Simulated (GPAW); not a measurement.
# 2H-CrTe2 monolayer: work function by functional and basis, part 2 of 3

Aim: the work function of both faces of 2H-CrTe2 monolayer, and its spread over functionals and bases. Where a layer proves gapped, the work function hangs on where the smearing puts the Fermi level, and the band edges take its place.

GPAW 26.7.0; GPAW, PAW setups; layer in a repeated cell with vacuum, relaxation of atoms and in-plane cell (the session's first sound run).

So far, upper work function (eV): step 3 (plane waves, PBE) 4.57; step 4 (LDA) 4.85.

## (5) Self-consistent run: xc = "vdW-DF2"

Level of this step: GPAW, PAW setups; slab in vacuum (GPAW).

The same geometry under vdW-DF2, to see how far the functional moves the levels against the vacuum (the van der Waals functionals take revPBE setups).

The input, run.py:

```python
import json
import numpy as np
from ase import Atoms
from gpaw import GPAW, PW

slab = Atoms(
    ['Te', 'Cr', 'Te'],
    positions=[
        [-0.00000, 2.00418, 8.00000],
        [-0.00000, 0.00000, 9.70527],
        [-0.00000, 2.00418, 11.41055]],
    cell=[[3.47135, 0.0, 0.0], [-1.73568, 3.00628, 0.0], [0.0, 0.0, 19.4105]],
    pbc=[True, True, False])

slab.calc = GPAW(mode=PW(400), xc='vdW-DF2', kpts={'size': (9, 9, 1), 'gamma': True},
                 occupations={'name': 'fermi-dirac', 'width': 0.05}, nbands='160%',
                 convergence={'density': 1e-05}, maxiter=200,
                 poissonsolver={'dipolelayer': 'xy'},
                 symmetry={'tolerance': 1e-3}, txt='slab.txt')
result = {}
energy = slab.get_potential_energy()
fermi = slab.calc.get_fermi_level()
v = slab.calc.get_electrostatic_potential().mean((0, 1)) - fermi
n = slab.calc.get_pseudo_density().mean((0, 1))
L = slab.cell[2, 2]
z = np.arange(len(v)) * L / len(v)
low, high = slab.positions[:, 2].min(), slab.positions[:, 2].max()
below, above = np.interp([low - 5.8, high + 5.8], z, v)
slopes = [np.interp(x, z, np.gradient(v, z)) for x in (low - 5.8, high + 5.8)]
eps = np.array([[slab.calc.get_eigenvalues(k, s) for k in range(len(slab.calc.get_ibz_k_points()))]
                for s in range(slab.calc.get_number_of_spins())]) - fermi
top, bottom = eps[eps < 0].max(), eps[eps > 0].min()
dipole = slab.get_dipole_moment()[2]
print(f'energy {energy:.4f} eV, Fermi level {fermi:.4f} eV, dipole {dipole:.5f} e A')
print(f'potential 5.8 A off the faces, from the Fermi level: lower {below:.4f} eV, upper {above:.4f} eV')
print(f'slope of the potential there: lower {slopes[0]:.5f}, upper {slopes[1]:.5f} eV/A')
print(f'nearest levels on the mesh: {top:.4f} and {bottom:.4f} eV')
print('magnetic moment', round(slab.get_magnetic_moment(), 3))
result.update(energy=energy, fermi=fermi, dipole=dipole, below=below, above=above, slopes=slopes, edges=[top, bottom],
              z=z.tolist(), v=v.tolist(), n=n.tolist(), positions=slab.positions.tolist(),
              forces=slab.get_forces(apply_constraint=False).tolist(), moments=slab.get_magnetic_moments().tolist())
json.dump(result, open('result.json', 'w'))
```

Command:

```bash
$ OMP_NUM_THREADS=1 OPENBLAS_NUM_THREADS=1 python run.py
```

Output:

```text
energy -266.2824 eV, Fermi level -0.4570 eV, dipole 0.00005 e A
potential 5.8 A off the faces, from the Fermi level: lower 4.9192 eV, upper 4.9101 eV
slope of the potential there: lower -0.00015, upper 0.00015 eV/A
nearest levels on the mesh: -0.2608 and 0.2565 eV
magnetic moment 0.0
```

It took 18 s on 1 thread of INTEL XEON PLATINUM 8581C at 2.30GHz (Emerald Rapids), shared host; peak memory 0.34 GiB.

Numbers from this step:

| Property | Result |
| --- | --- |
| dipole along the normal | 5.03e-5 e·Å |
| levels nearest the Fermi level on the mesh | -0.2608, 0.2565 eV from the Fermi level |
| upper work function | 4.910 eV |
| lower work function | 4.919 eV |
| upper ionisation energy | 5.171 eV |

The highest filled level lies 0.261 eV under the Fermi level, so the ionisation energy from the upper face is 4.910 + 0.261 = 5.171 eV, against 4.835 eV in the base run.

## (6) Self-consistent run: xc = "RPBE"

The same geometry under RPBE, to see how far the functional moves the levels against the vacuum.

Edit run.py of step 5 so:

```diff
@@ -14,3 +14,3 @@
 
-slab.calc = GPAW(mode=PW(400), xc='vdW-DF2', kpts={'size': (9, 9, 1), 'gamma': True},
+slab.calc = GPAW(mode=PW(400), xc='RPBE', kpts={'size': (9, 9, 1), 'gamma': True},
                  occupations={'name': 'fermi-dirac', 'width': 0.05}, nbands='160%',
```

Output:

```text
energy -14.8571 eV, Fermi level -0.1522 eV, dipole 0.00005 e A
potential 5.8 A off the faces, from the Fermi level: lower 4.4665 eV, upper 4.4574 eV
slope of the potential there: lower 0.00005, upper -0.00005 eV/A
nearest levels on the mesh: -0.2641 and 0.2618 eV
magnetic moment 0.0
```

It took 12 s on 1 thread; peak memory 0.18 GiB.

This step gave:

| Item | Value |
| --- | --- |
| dipole along the normal | 5.21e-5 e·Å |
| levels nearest the Fermi level on the mesh | -0.2641, 0.2618 eV from the Fermi level |
| upper work function | 4.457 eV |
| lower work function | 4.466 eV |
| upper ionisation energy | 4.722 eV |

Electrostatic potential energy of an electron (without an applied field's), less the Fermi level, planar mean against z:

```
z (Å)  electrostatic potential energy of an electron (without an applied field's), less the Fermi level, planar mean (eV)
  0.0                                                                                                                4.46
  0.5                                                                                                                4.47
  1.0                                                                                                                4.47
  1.5                                                                                                                4.47
  2.0                                                                                                                4.47
  2.5                                                                                                                4.47
  3.0                                                                                                                4.47
  3.5                                                                                                                4.47
  4.0                                                                                                                4.47
  4.5                                                                                                                4.46
  5.0                                                                                                                4.45
  5.5                                                                                                                4.40
  6.0                                                                                                                4.19
  6.5                                                                                                                3.39
  7.0                                                                                                               0.277
  7.5                                                                                                               -10.0
  8.0                                                                                                               -21.9
  8.5                                                                                                               -10.8
  9.0                                                                                                               -4.33
  9.5                                                                                                               -10.2
 10.0                                                                                                               -8.89
 10.5                                                                                                               -4.38
 11.0                                                                                                               -13.4
 11.5                                                                                                               -21.3
 12.0                                                                                                               -7.44
 12.5                                                                                                                1.16
 13.0                                                                                                                3.61
 13.5                                                                                                                4.24
 14.0                                                                                                                4.40
 14.5                                                                                                                4.44
 15.0                                                                                                                4.45
 15.5                                                                                                                4.46
 16.0                                                                                                                4.46
 16.5                                                                                                                4.46
 17.0                                                                                                                4.46
 17.5                                                                                                                4.46
 18.0                                                                                                                4.46
 18.5                                                                                                                4.46
 19.0                                                                                                                4.46
```

The highest filled level lies 0.264 eV under the Fermi level, so the ionisation energy from the upper face is 4.457 + 0.264 = 4.722 eV, against 4.835 eV in the base run.

## (7) OptPBE vdW: xc = "optPBE-vdW"

The same geometry under optPBE-vdW, to see how far the functional moves the levels against the vacuum (the van der Waals functionals take revPBE setups).

Edit run.py of step 6 so:

```diff
@@ -14,3 +14,3 @@
 
-slab.calc = GPAW(mode=PW(400), xc='RPBE', kpts={'size': (9, 9, 1), 'gamma': True},
+slab.calc = GPAW(mode=PW(400), xc='optPBE-vdW', kpts={'size': (9, 9, 1), 'gamma': True},
                  occupations={'name': 'fermi-dirac', 'width': 0.05}, nbands='160%',
```

Output:

```text
energy -54.5789 eV, Fermi level -0.4162 eV, dipole 0.00005 e A
potential 5.8 A off the faces, from the Fermi level: lower 4.7997 eV, upper 4.7907 eV
slope of the potential there: lower 0.00004, upper -0.00004 eV/A
nearest levels on the mesh: -0.2629 and 0.2597 eV
magnetic moment 0.0
```

The job ended after 20 s (1 thread; peak memory 0.34 GiB).

Numbers from this step:

```
dipole along the normal                    : 5.06e-5 e·Å
levels nearest the Fermi level on the mesh : -0.2629, 0.2597 eV from the Fermi level
upper work function                        : 4.791 eV
lower work function                        : 4.800 eV
upper ionisation energy                    : 5.054 eV
```

The highest filled level lies 0.263 eV under the Fermi level, so the ionisation energy from the upper face is 4.791 + 0.263 = 5.054 eV, against 4.835 eV in the base run.

## (8) Self-consistent run: xc = "revPBE"

The same geometry under revPBE, to see how far the functional moves the levels against the vacuum.

Edit run.py of step 7 so:

```diff
@@ -14,3 +14,3 @@
 
-slab.calc = GPAW(mode=PW(400), xc='optPBE-vdW', kpts={'size': (9, 9, 1), 'gamma': True},
+slab.calc = GPAW(mode=PW(400), xc='revPBE', kpts={'size': (9, 9, 1), 'gamma': True},
                  occupations={'name': 'fermi-dirac', 'width': 0.05}, nbands='160%',
```

Output:

```text
energy -15.0523 eV, Fermi level -0.1665 eV, dipole 0.00005 e A
potential 5.8 A off the faces, from the Fermi level: lower 4.4720 eV, upper 4.4629 eV
slope of the potential there: lower 0.00006, upper -0.00006 eV/A
nearest levels on the mesh: -0.2641 and 0.2617 eV
magnetic moment 0.0
```

Wall time 12 s (1 thread); peak memory 0.19 GiB.

Numbers from this step:

* dipole along the normal: 5.17e-5 e·Å
* levels nearest the Fermi level on the mesh: -0.2641, 0.2617 eV from the Fermi level
* upper work function: 4.463 eV
* lower work function: 4.472 eV
* upper ionisation energy: 4.727 eV

Table of electrostatic potential energy of an electron (without an applied field's), less the Fermi level, planar mean by z:

```
z (Å)  electrostatic potential energy of an electron (without an applied field's), less the Fermi level, planar mean (eV)
  0.0                                                                                                                4.47
  0.5                                                                                                                4.47
  1.0                                                                                                                4.47
  1.5                                                                                                                4.47
  2.0                                                                                                                4.47
  2.5                                                                                                                4.47
  3.0                                                                                                                4.47
  3.5                                                                                                                4.47
  4.0                                                                                                                4.47
  4.5                                                                                                                4.47
  5.0                                                                                                                4.45
  5.5                                                                                                                4.40
  6.0                                                                                                                4.21
  6.5                                                                                                                3.41
  7.0                                                                                                               0.304
  7.5                                                                                                               -10.0
  8.0                                                                                                               -21.9
  8.5                                                                                                               -10.8
  9.0                                                                                                               -4.30
  9.5                                                                                                               -10.2
 10.0                                                                                                               -8.86
 10.5                                                                                                               -4.35
 11.0                                                                                                               -13.3
 11.5                                                                                                               -21.2
 12.0                                                                                                               -7.41
 12.5                                                                                                                1.19
 13.0                                                                                                                3.63
 13.5                                                                                                                4.26
 14.0                                                                                                                4.41
 14.5                                                                                                                4.45
 15.0                                                                                                                4.46
 15.5                                                                                                                4.46
 16.0                                                                                                                4.46
 16.5                                                                                                                4.46
 17.0                                                                                                                4.46
 17.5                                                                                                                4.46
 18.0                                                                                                                4.46
 18.5                                                                                                                4.46
 19.0                                                                                                                4.46
```

The highest filled level lies 0.264 eV under the Fermi level, so the ionisation energy from the upper face is 4.463 + 0.264 = 4.727 eV, against 4.835 eV in the base run.

## (9) Real-space grid: mode = "fd"

A real-space grid is a second complete basis, so it checks the plane-wave result.

Edit run.py of step 8 so:

```diff
@@ -3,3 +3,3 @@
 from ase import Atoms
-from gpaw import GPAW, PW
+from gpaw import GPAW
 
@@ -14,3 +14,3 @@
 
-slab.calc = GPAW(mode=PW(400), xc='revPBE', kpts={'size': (9, 9, 1), 'gamma': True},
+slab.calc = GPAW(mode='fd', h=0.18, xc='PBE', kpts={'size': (9, 9, 1), 'gamma': True},
                  occupations={'name': 'fermi-dirac', 'width': 0.05}, nbands='160%',
```

Output:

```text
energy -16.1620 eV, Fermi level -4.5814 eV, dipole 0.00050 e A
potential 5.8 A off the faces, from the Fermi level: lower 4.5859 eV, upper 4.5769 eV
slope of the potential there: lower -0.00003, upper 0.00003 eV/A
nearest levels on the mesh: -0.2646 and 0.2615 eV
magnetic moment 0.0
```

Wall time 63 s (1 thread); peak memory 0.32 GiB.

Numbers from this step:

* dipole along the normal: 4.95e-4 e·Å
* levels nearest the Fermi level on the mesh: -0.2646, 0.2615 eV from the Fermi level
* upper work function: 4.577 eV
* lower work function: 4.586 eV
* upper ionisation energy: 4.841 eV

The highest filled level lies 0.265 eV under the Fermi level, so the ionisation energy from the upper face is 4.577 + 0.265 = 4.841 eV, against 4.835 eV in the base run.

## (10) Atomic orbitals: mode = "lcao"

Atom-centred orbitals end a few angstrom from the surface, which tests how much the density's tail matters.

Edit run.py of step 9 so:

```diff
@@ -14,4 +14,4 @@
 
-slab.calc = GPAW(mode='fd', h=0.18, xc='PBE', kpts={'size': (9, 9, 1), 'gamma': True},
-                 occupations={'name': 'fermi-dirac', 'width': 0.05}, nbands='160%',
+slab.calc = GPAW(mode='lcao', basis='dzp', h=0.18, xc='PBE', kpts={'size': (9, 9, 1), 'gamma': True},
+                 occupations={'name': 'fermi-dirac', 'width': 0.05}, nbands='120%',
                  convergence={'density': 1e-05}, maxiter=200,
```

Output:

```text
energy -14.8701 eV, Fermi level -4.5542 eV, dipole 0.00050 e A
potential 5.8 A off the faces, from the Fermi level: lower 4.5588 eV, upper 4.5496 eV
slope of the potential there: lower -0.00000, upper -0.00000 eV/A
nearest levels on the mesh: -0.2565 and 0.2502 eV
magnetic moment 0.0
```

It took 23 s on 1 thread; peak memory 0.24 GiB.

This step gave:

* dipole along the normal: 4.97e-4 e·Å
* levels nearest the Fermi level on the mesh: -0.2565, 0.2502 eV from the Fermi level
* upper work function: 4.550 eV
* lower work function: 4.559 eV
* upper ionisation energy: 4.806 eV

The highest filled level lies 0.257 eV under the Fermi level, so the ionisation energy from the upper face is 4.550 + 0.257 = 4.806 eV, against 4.835 eV in the base run.

(Part 2 of 3 ends here.)

[Logs are printed without paths, hosts, clocks, repeated set-up lines and the standing remarks that a program may print on its own settings, such as how far it seeks lower states.]

[Hosts, paths, dates, database ids (printed as entryN), source tags and the programs' standing remarks are cut or masked in the printed files.]
